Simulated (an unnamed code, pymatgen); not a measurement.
# RbSnBi: calculated diffraction lines

Space group P6_3/mmc (no. 194), a = 5.7650 Å, c = 7.2848 Å.

| site | atom | x | y | z |
| --- | --- | --- | --- | --- |
| 2a | Bi | 0 | 0 | 0 |
| 2c | Sn | 1/3 | 2/3 | 1/4 |
| 2d | Rb | 1/3 | 2/3 | 3/4 |

The structure is made up (other elements in a known structure type) and was relaxed with DFT (r2SCAN) in that symmetry; it need not be stable.

Predict the lines for Cr Kα (mean) X-rays, λ = 2.291 Å, 10° to 80° (all lines), with isotropic B of 0.58 Å² (Bi), 0.7 Å² (Sn) and 0.71 Å² (Rb).

| 2θ (°) | d (Å) | I | hkl |
| --- | --- | --- | --- |
| 26.528 | 4.9927 | 20.9 | 100 |
| 32.300 | 4.1183 | 2.0 | 101 |
| 36.660 | 3.6424 | 0.0 | 002 |
| 45.820 | 2.9426 | 100.0 | 102 |
| 46.831 | 2.8825 | 83.6 | 110 |
| 54.629 | 2.4963 | 3.5 | 200 |
| 58.034 | 2.3615 | 0.4 | 201 |
| 60.899 | 2.2603 | 0.0 | 112 |
| 63.279 | 2.1837 | 0.3 | 103 |
| 67.600 | 2.0591 | 33.4 | 202 |
| 74.750 | 1.8871 | 3.1 | 210 |
| 77.668 | 1.8268 | 0.4 | 211 |
| 77.950 | 1.8212 | 6.7 | 004 |

The strongest lines are 102 at 45.82°, 110 at 46.83° and 202 at 67.60°. Calculated with pymatgen: kinematic powder X-ray diffraction, neutral independent atoms without anomalous dispersion, Lorentz-polarisation factor of an unpolarised beam without monochromator. The library's third form-factor coefficient of Sn was corrected from 2.118 to 2.78.

Intensity goes as |F|² × multiplicity × Lorentz-polarisation factor, with F = Σ f exp(−B s²) × Σ exp 2πi(hx + ky + lz) over the elements, s = sin θ/λ (f in electrons):

| hkl | s (Å⁻¹) | Bi: f·T × phase sum | Sn: f·T × phase sum | Rb: f·T × phase sum | abs F | m | LP | I |
| --- | --- | --- | --- | --- | --- | --- | --- | --- |
| 102 | 0.170 | 71.51 × (2.00) | 41.27 × (1.00) | 30.13 × (1.00) | 214.4 | 12 | 10.6 | 100.0 |
| 004 | 0.275 | 61.53 × (2.00) | 34.22 × (2.00) | 24.76 × (2.00) | 241.0 | 2 | 3.4 | 6.7 |
| 211 | 0.274 | 61.61 × (0.00) | 34.28 × (-1.73) | 24.80 × (1.73) | 16.4 | 24 | 3.4 | 0.4 |

For 102, |F| is 75 % of what all atoms in phase would give; for 211 it is 7 %.

Predict the lines for neutrons of λ = 1.225 Å, 0° to 60° (lines of intensity 1 or more), with no thermal factor.

```tsv
2θ (°)	d (Å)	I	hkl
14.094	4.9927	2.2	100
19.361	3.6424	2.5	002
24.028	2.9426	100.0	102
24.536	2.8825	99.3	110
31.445	2.2603	6.0	112
34.609	2.0591	50.2	202
39.305	1.8212	13.7	004
42.883	1.6755	68.1	212
43.190	1.6642	34.8	300
46.884	1.5396	60.4	114
47.737	1.5137	2.8	302
50.298	1.4413	26.8	220
54.392	1.3402	2.3	222
56.486	1.2943	43.0	312
59.809	1.2285	40.7	304
```

The strongest lines are 102 at 24.03°, 110 at 24.54° and 212 at 42.88°. These are simulated lines (pymatgen; kinematic powder neutron diffraction, constant wavelength, bound coherent scattering lengths of natural elements, Lorentz factor 1/(sin² θ cos θ), nuclear scattering alone).

Scattering powers: Bi Z = 83, b = 8.532 fm, Sn Z = 50, b = 6.225 fm and Rb Z = 37, b = 7.09 fm.

Measured cost of the runs behind these results (RbSnBi), all on 4 threads of Arm Neoverse V1, shared host:

| program | run | level | atoms | k-mesh | cutoff | wall time |
| --- | --- | --- | --- | --- | --- | --- |
| pymatgen | X-ray powder pattern | – | – | – | – | 1.5 s |
| pymatgen | neutron powder pattern | – | – | – | – | 1.4 s |
| unnamed code | cell relaxation | r2SCAN | 6 | 6×6×3 | 500 eV | 33 s |

[Logs are printed without paths, hosts, clocks, repeated set-up lines and the standing remarks that a program may print on its own settings, such as how far it seeks lower states.]

[A formula made up here can match a known compound.]
